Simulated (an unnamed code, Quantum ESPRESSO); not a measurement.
# Si (P6_3/mmc): from the cell to the phonon bands

Wanted: phonon bands, density of states and zone-centre response of Si (P6_3/mmc).

Program: Quantum ESPRESSO 7.5. Level of theory: DFT LDA, scalar-relativistic, plane waves, PseudoDojo norm-conserving pseudopotentials. Results are calculated unless marked as measured.

Report form: the programs' logs are mostly left out.

This is not the structure that Si takes at ambient pressure and room temperature (diamond type); it is a model or a phase of other conditions.

## Step 1: Starting point

It takes space group P6_3/mmc (No. 194, hexagonal). The conventional cell has a = 3.795 Å, b = 3.795 Å, c = 12.710 Å, α = 90.00°, β = 90.00°, γ = 120.00°. Nearest to Si lie 4 Si at 2.33 to 2.38 Å. Si has 4 Si at 2.33 to 2.38 Å nearest.

Structure file:

```cif
data_structure
_symmetry_space_group_name_H-M 'P6_3/mmc'
_symmetry_Int_Tables_number 194
_cell_length_a 3.7948
_cell_length_b 3.7948
_cell_length_c 12.7099
_cell_angle_alpha 90.000
_cell_angle_beta 90.000
_cell_angle_gamma 120.000
_cell_volume 158.51
loop_
_atom_site_label
_atom_site_type_symbol
_atom_site_symmetry_multiplicity
_atom_site_Wyckoff_symbol
_atom_site_fract_x
_atom_site_fract_y
_atom_site_fract_z
_atom_site_occupancy
Si1 Si 4 e 0.00000 0.00000 0.40620 1
Si2 Si 4 f 0.33333 0.66667 0.34370 1
```

## Step 2: A first look

A cheap run with smearing and empty bands tells whether the crystal has a gap, which decides between fixed occupations and smearing later on.

probe.in reads:

```
 &control
    calculation='scf',
    prefix='x',
    outdir='./tmp',
    pseudo_dir='./pseudo',
    tprnfor=.true.,
    tstress=.true.,
    verbosity='high',
 /
 &system
    ibrav=0,
    nat=8,
    ntyp=1,
    ecutwfc=32.0,
    occupations='smearing',
    smearing='gaussian',
    degauss=0.01,
 /
 &electrons
    conv_thr=1.0d-07,
    mixing_beta=0.7,
    electron_maxstep=100,
 /
ATOMIC_SPECIES
 Si     28.0850  Si.upf
CELL_PARAMETERS angstrom
     3.794800000    0.000000000    0.000000000
    -1.897400000    3.286393200    0.000000000
     0.000000000    0.000000000   12.709900000
ATOMIC_POSITIONS crystal
 Si     0.000000000   0.000000000   0.406200000
 Si     0.000000000   0.000000000   0.906200000
 Si     0.000000000   0.000000000   0.093800000
 Si     0.000000000   0.000000000   0.593800000
 Si     0.333333330   0.666666670   0.343700000
 Si     0.666666670   0.333333330   0.843700000
 Si     0.333333330   0.666666670   0.156300000
 Si     0.666666670   0.333333330   0.656300000
K_POINTS automatic
 6 6 2 0 0 0
```

Started as:

```bash
$ OMP_NUM_THREADS=1 mpirun -n 4 pw.x -nk 4 -in probe.in > probe.out
```

Elapsed: 4.5 s, on 4 MPI ranks of Arm Neoverse V2, shared host.

This step gave:

| Property | Result |
| --- | --- |
| volume per atom | 19.81 Å³ |
| pressure | -0.9780 GPa |
| gap on the k-mesh | 0.5157 eV |

A gap of 0.52 eV opens on this mesh, so the crystal is taken as an insulator; the start stands at -0.98 GPa.

## Step 3: Relaxation

The relaxation runs at a cutoff a fifth above that of the response, since stress converges more slowly with the basis than frequencies do. Forces and stress are brought to rest with tight thresholds.

relax.in, as its differences from probe.in of step 2:

```diff
@@ -1,3 +1,3 @@
  &control
-    calculation='scf',
+    calculation='vc-relax',
     prefix='x',
@@ -7,3 +7,5 @@
     tstress=.true.,
-    verbosity='high',
+    forc_conv_thr=2.0d-05,
+    etot_conv_thr=1.0d-07,
+    nstep=40,
  /
@@ -13,11 +15,15 @@
     ntyp=1,
-    ecutwfc=32.0,
-    occupations='smearing',
-    smearing='gaussian',
-    degauss=0.01,
+    ecutwfc=38,
+    occupations='fixed',
+    nbnd=18,
  /
  &electrons
-    conv_thr=1.0d-07,
+    conv_thr=1.0d-11,
     mixing_beta=0.7,
     electron_maxstep=100,
+ /
+ &ions
+ /
+ &cell
+    press_conv_thr=0.2,
  /
@@ -39,2 +45,2 @@
 K_POINTS automatic
- 6 6 2 0 0 0
+ 9 9 4 0 0 0
```

Started as:

```bash
$ OMP_NUM_THREADS=1 mpirun -n 4 pw.x -nk 4 -in relax.in > relax.out
```

Wall time 2.3 min (4 MPI ranks); 9.2 min of CPU time.

Step by step:

```
step  energy less that of the first step (eV)  largest force (eV/Å)  pressure (GPa)  volume (Å³)
   1                                   0.0000                0.3109           -1.01       158.51
   2                                  -0.0249                0.1067           -0.58       157.69
   3                                  -0.0334                0.1137           -0.02       156.74
   4                                  -0.0347                0.0752            0.05       156.63
   5                                  -0.0357                0.0218            0.08       156.60
   6                                  -0.0359                0.0071            0.05       156.65
   7                                  -0.0359                0.0062            0.02       156.69
   8                                  -0.0359                0.0016            0.00       156.73
   9                                  -0.0359                0.0007            0.00       156.73
  10                                  -0.0359                0.0004            0.00       156.73
  11                                  -0.0358                0.0004            0.00       156.73
```

```
conventional cell, symmetrised  before   after  change
                         a (Å)   3.795   3.805  +0.3 %
                         b (Å)   3.795   3.805  +0.3 %
                         c (Å)  12.710  12.501  -1.6 %
              volume (Å³/atom)   19.81   19.59  -1.1 %
```

The last row of the table of steps is pw.x's closing run on a basis chosen anew for the final cell, so its energy can jump.

Numbers from this step:

```yaml
volume_per_atom: 19.59 Å³
pressure: -0.002333 GPa
gap_on_the_k_mesh: 0.4315 eV
```

The volume changes by -1.1 % from the cell with which this run began.

## Step 4: Ground state

Perturbation theory inherits every error of the wavefunctions, so the threshold is set near the limit of the arithmetic. With a gap, occupations are fixed, which also allows the response to an electric field.

scf.in reads:

```
 &control
    calculation='scf',
    prefix='x',
    outdir='./tmp',
    pseudo_dir='./pseudo',
    tprnfor=.true.,
    tstress=.true.,
 /
 &system
    ibrav=0,
    nat=8,
    ntyp=1,
    ecutwfc=32.0,
    occupations='fixed',
    nbnd=18,
 /
 &electrons
    conv_thr=1.0d-12,
    mixing_beta=0.7,
    electron_maxstep=100,
 /
ATOMIC_SPECIES
 Si     28.0850  Si.upf
CELL_PARAMETERS angstrom
     3.804871433    0.000000000    0.000000000
    -1.902435716    3.295115320    0.000000000
     0.000000000    0.000000000   12.501054868
ATOMIC_POSITIONS crystal
 Si     0.000000000   0.000000000   0.406763099
 Si     0.000000000   0.000000000   0.906763099
 Si     0.000000000   0.000000000   0.093236901
 Si     0.000000000   0.000000000   0.593236901
 Si     0.333333333   0.666666667   0.344088723
 Si     0.666666667   0.333333333   0.844088723
 Si     0.333333333   0.666666667   0.155911277
 Si     0.666666667   0.333333333   0.655911277
K_POINTS automatic
 9 9 4 0 0 0
```

Started as:

```bash
$ OMP_NUM_THREADS=1 mpirun -n 4 pw.x -nk 4 -in scf.in > scf.out
```

It took 13 s on 4 MPI ranks.

Read from the output:

- pressure: -0.02367 GPa
- gap on the k-mesh: 0.4318 eV

The cell stands at -0.024 GPa, close enough for phonons.

## Step 5: Linear response on the mesh

Linear response treats each wavevector in the unit cell, with no supercell; the 3×3×1 mesh fixes the range of the force constants to be had.

ph.in reads:

```
phonons
 &inputph
    prefix='x',
    outdir='./tmp',
    fildyn='x.dyn',
    tr2_ph=1.0d-18,
    epsil=.true.,
    ldisp=.true.,
    nq1=3,
    nq2=3,
    nq3=1,
 /
```

Started as:

```bash
$ OMP_NUM_THREADS=1 mpirun -n 4 ph.x -nk 4 -in ph.in > ph.out
```

Run time: 67 min. Hardware: 4 MPI ranks; 4.5 h of CPU time.

Numbers from this step:

```yaml
miss_of_the_charge_sum_rule: 0.3449 e
largest_acoustic_frequency_at_the_zone_centre_before_the_sum_rule: -0.7 cm⁻¹
highest_optical_zone_centre_mode_no_lo_to_term: 510.6 cm⁻¹
lowest_optical_zone_centre_mode: 85.65 cm⁻¹
mean_high_frequency_dielectric_constant: 13.90
lowest_mode_on_the_q_mesh_acoustic_ones_at_the_zone_centre_apart: 85.65 cm⁻¹
```

Frequencies (cm⁻¹) at each irreducible wavevector; negative means imaginary. Frequencies by wavevector:

```
  q (fractions)  star  mode 1  mode 2  mode 3  mode 4  mode 22  mode 23  mode 24
          0 0 0     1    -0.7    -0.7   -0.27   85.65    510.6    510.6    510.6
     0 0.3333 0     6   100.6   123.3   126.2   132.1    482.8      489    494.8
0.3333 0.3333 0     2   131.1   157.3   157.3   189.3    474.6    482.4    482.4
```

Born charge (rows field, columns displacement), before the sum rule (e), principal values of the symmetric part by kind of site:

```
atom  atoms with these values      low   middle     high     mean
 Si1                        4  -0.0125  -0.0125   0.0049  -0.0067
 Si5                        4  -0.0737  -0.0737  -0.0046  -0.0507
```

In full for Si1:

```
-0.0125  0.0000  0.0000
 0.0000 -0.0125  0.0000
 0.0000  0.0000  0.0049
```

High-frequency dielectric tensor:

```
13.85  0.00  0.00
 0.00 13.85  0.00
 0.00  0.00 14.01
```

The acoustic modes at Γ come out as far as 0.7 cm⁻¹ from zero, where they should vanish, a small numerical error; the Born charges miss their sum rule by 0.34 e, too much: mesh or cutoff is short for the field response.

## Step 6: Force constants in real space

The dynamical matrices of the mesh are Fourier-transformed to force constants in real space, after the long-range dipole part is taken out.

q2r.in reads:

```
 &input
    fildyn='x.dyn',
    zasr='crystal',
    flfrc='x.fc',
 /
```

Started as:

```bash
$ q2r.x < q2r.in > q2r.out
```

Elapsed: 0.48 s, on 1 thread.

## Step 7: Dispersion

From the force constants any wavevector is cheap; points of the mesh come back as solved, but for the sum rule and, in polar crystals, the LO-TO term at Γ; the rest is interpolation.

matdyn.in reads:

```
 &input
    asr='crystal',
    flfrc='x.fc',
    flfrq='x.freq',
    flvec='x.modes',
    q_in_band_form=.true.,
    q_in_cryst_coord=.true.,
 /
12
  0.0000000   0.0000000   0.0000000  12  ! GAMMA
  0.5000000   0.0000000   0.0000000  12  ! M
  0.3333333   0.3333333   0.0000000  12  ! K
  0.0000000   0.0000000   0.0000000  12  ! GAMMA
  0.0000000   0.0000000   0.5000000  12  ! A
  0.5000000   0.0000000   0.5000000  12  ! L
  0.3333333   0.3333333   0.5000000  12  ! H
  0.0000000   0.0000000   0.5000000   1  ! A
  0.5000000   0.0000000   0.5000000  12  ! L
  0.5000000   0.0000000   0.0000000   1  ! M
  0.3333333   0.3333333   0.5000000  12  ! H
  0.3333333   0.3333333   0.0000000   1  ! K
```

Started as:

```bash
$ matdyn.x -in matdyn.in > matdyn.out
```

It took 0.58 s on 1 thread.

Read from the output:

* lowest frequency on the path: 0 cm⁻¹

Matdyn.x, sum rule crystal. Phonon branches along the path, in cm⁻¹:

```
    point  branch 1  branch 2  branch 3  branch 4  branch 21  branch 22  branch 23  branch 24
        Γ         0         0         0        86        497        511        511        511
  halfway        94       109       122       130        488        489        495        499
        M        96       113       122       123        472        478        484        490
  halfway       129       132       148       157        473        475        483        485
        K       131       157       157       189        472        475        482        482
  halfway       123       125       144       144        481        482        493        493
        Γ         0         0         0        86        497        511        511        511
  halfway        28        28        62        74        501        509        509        509
        A        53        53        53        53        506        506        506        506
  halfway       107       107       120       120        490        490        494        494
        L       106       106       127       127        477        477        486        486
  halfway       136       136       158       158        478        478        482        482
        H       152       152       157       157        473        473        483        483
  halfway       120       120       134       134        486        486        490        490
        A        53        53        53        53        506        506        506        506
jump to L       106       106       127       127        477        477        486        486
  halfway        99       115       122       127        471        481        482        489
        M        96       113       122       123        472        478        484        490
jump to H       152       152       157       157        473        473        483        483
  halfway       138       154       154       179        472        474        483        483
        K       131       157       157       189        472        475        482        482
```

All branches are real along the path.

## Step 8: Density of states

Sums over the zone need many more wavevectors than were solved, so the interpolation is sampled on a dense mesh.

matdyn.in reads:

```
 &input
    asr='crystal',
    flfrc='x.fc',
    dos=.true.,
    fldos='x.dos',
    nk1=14,
    nk2=14,
    nk3=4,
    deltaE=1.0,
 /
```

Started as:

```bash
$ matdyn.x -in matdyn.in > matdyn.out
```

It took 13 s on 1 thread.

Numbers from this step:

```yaml
share_of_modes_beyond_3i_cm_minus1_on_the_dense_interpolated_mesh: 0
zero_point_energy_per_atom: 61.25 meV
heat_capacity_at_300_k: 19.88 J/(mol atoms K)
vibrational_entropy_at_300_k: 19.68 J/(mol atoms K)
```

The phonon density of states has structure finer than the step of the table below, so its rows give means over 20 cm⁻¹, whole bins alone (the curve runs from 0 to 510 cm⁻¹). Peaks (cm⁻¹: height): 132.0: 0.145, 324.0: 0.0541, 471.0: 0.257, 483.0: 0.290.

Tetrahedra. Phonon density of states against wavenumber; means over each step:

```
wavenumber (cm⁻¹)  phonon density of states (1/cm⁻¹/cell)
               20                                  2.7e-4
               40                                 0.00156
               60                                 0.00442
               80                                 0.00983
              100                                  0.0301
              120                                  0.0825
              140                                   0.114
              160                                  0.0730
              180                                  0.0597
              200                                  0.0407
              220                                 0.00683
              240                                 0.00880
              260                                  0.0123
              280                                  0.0173
              300                                  0.0257
              320                                  0.0408
              340                                  0.0427
              360                                  0.0292
              380                                  0.0310
              400                                  0.0440
              420                                  0.0412
              440                                  0.0316
              460                                   0.124
              480                                   0.245
              500                                  0.0836
```

Harmonic thermodynamic functions per atom, summed over the density of states scaled to three modes an atom; melting is ignored. Thermodynamic functions:

```
T (K)  F_vib (meV/atom)  S (J/mol-atom/K)  C_V (J/mol-atom/K)
    0             61.25                 0                   0
   50             61.14              0.92                2.63
  100             59.82             4.347               7.725
  200             51.15              12.4               15.78
  300             34.41             19.68               19.88
  400              10.8              25.7               21.84
  500             -18.5              30.7               22.87
  600            -52.57             34.92               23.47
  700             -90.7             38.57               23.85
  800            -132.4             41.77                24.1
  900            -177.2             44.62               24.27
 1000            -224.8             47.19               24.39
```

At 300 K the heat capacity has reached 80 % of the Dulong-Petit value.

## Step 9: Modes with the sum rule

A rigid shift of the crystal must cost nothing, but grids and finite bases break this; the acoustic sum rule is imposed before the matrix is diagonalised again.

dynmat.in reads:

```
 &input
    fildyn='x.dyn1',
    asr='crystal',
    fileig='dynmat.eig',
    lperm=.true.,
 /
```

Started as:

```bash
$ dynmat.x -in dynmat.in > dynmat.out
```

The job ended after 0.47 s (1 thread).

Unit eigenvectors of the mass-weighted matrix after the sum rule; no LO-TO term. Modes at Γ:

```
mode  frequency (cm⁻¹)
   1               0.0
   2               0.0
   3               0.0
   4              85.6
   5              85.6
   6              93.4
   7              93.4
   8             100.1
   9             100.1
  10             230.4
  11             234.9
  12             371.8
  13             414.5
  14             476.9
  15             487.1
  16             493.4
  17             493.4
  18             497.2
  19             497.2
  20             497.4
  21             497.4
  22             510.6
  23             510.6
  24             510.6
```

Displacements in mode 4 (85.6 cm⁻¹), the largest set to 1:
```
Si1 -0.09  1.00  0.00
Si2  0.09 -1.00  0.00
Si3  0.09 -1.00  0.00
Si4 -0.09  1.00  0.00
Si5 -0.09  0.94  0.00
Si6  0.09 -0.94  0.00
Si7  0.09 -0.94  0.00
Si8 -0.09  0.94  0.00
```

Displacements in mode 16 (493.4 cm⁻¹), the largest set to 1:
```
Si1  0.05  1.00  0.00
Si2  0.05  1.00  0.00
Si3  0.05  1.00  0.00
Si4  0.05  1.00  0.00
Si5 -0.05 -1.00  0.00
Si6 -0.05 -1.00  0.00
Si7 -0.05 -1.00  0.00
Si8 -0.05 -1.00  0.00
```

The rule moves no optical mode by more than 0.1 cm⁻¹.

## Step 10: Sum rules set otherwise: a sum rule for molecules or wires on a crystal

This rule also removes rotations, which suits molecules and not a crystal; it is tried to see the harm.

dynmat.in reads:

```
 &input
    fildyn='x.dyn1',
    asr='zero-dim',
    fileig='dynmat.eig',
    lperm=.true.,
 /
```

Started as:

```bash
$ dynmat.x -in dynmat.in > dynmat.out
```

Wall time 0.49 s (1 thread).

The run ended normally, but on settings that are not sound.

The fault: a sum rule for molecules or wires on a crystal; 3 optical modes are projected out to zero frequency, as if they were rotations.

For a crystal the rule has to be 'simple' or 'crystal'.

Zone-centre frequencies as printed; negative means imaginary. Modes:

```
mode  frequency (cm⁻¹)
   1                 0
   2                 0
   3                 0
   4                 0
   5                 0
   6                 0
   7             85.65
   8             85.65
   9             98.81
  10             146.3
  11             226.3
  12             234.9
  13             362.1
  14             414.5
  15             476.9
  16             485.6
  17             493.4
  18             496.3
  19             497.2
  20             497.2
  21             497.2
  22             507.9
  23             507.9
  24             510.6
```

## Step 11: The dispersion under another sum rule (asr simple)

The sum rule corrects the force constants themselves, so it can shift branches at any wavevector, low ones most.

matdyn.in reads:

```
 &input
    asr='simple',
    flfrc='x.fc',
    flfrq='x.freq',
    flvec='x.modes',
    q_in_band_form=.true.,
    q_in_cryst_coord=.true.,
 /
12
  0.0000000   0.0000000   0.0000000   8  ! GAMMA
  0.5000000   0.0000000   0.0000000   8  ! M
  0.3333333   0.3333333   0.0000000   8  ! K
  0.0000000   0.0000000   0.0000000   8  ! GAMMA
  0.0000000   0.0000000   0.5000000   8  ! A
  0.5000000   0.0000000   0.5000000   8  ! L
  0.3333333   0.3333333   0.5000000   8  ! H
  0.0000000   0.0000000   0.5000000   1  ! A
  0.5000000   0.0000000   0.5000000   8  ! L
  0.5000000   0.0000000   0.0000000   1  ! M
  0.3333333   0.3333333   0.5000000   8  ! H
  0.3333333   0.3333333   0.0000000   1  ! K
```

Started as:

```bash
$ matdyn.x -in matdyn.in > matdyn.out
```

It took 0.52 s on 1 thread.

At the labelled points the branches move by no more than 0.1 cm⁻¹.

(Part 1 of 2 ends here.)

[Host names and launcher messages were left out of these logs when they were recorded.]

[Logs are printed without paths, hosts, clocks, repeated set-up lines and the standing remarks that a program may print on its own settings, such as how far it seeks lower states.]

[Hosts, paths, dates, database ids (printed as entryN), source tags and the programs' standing remarks are cut or masked in the printed files.]
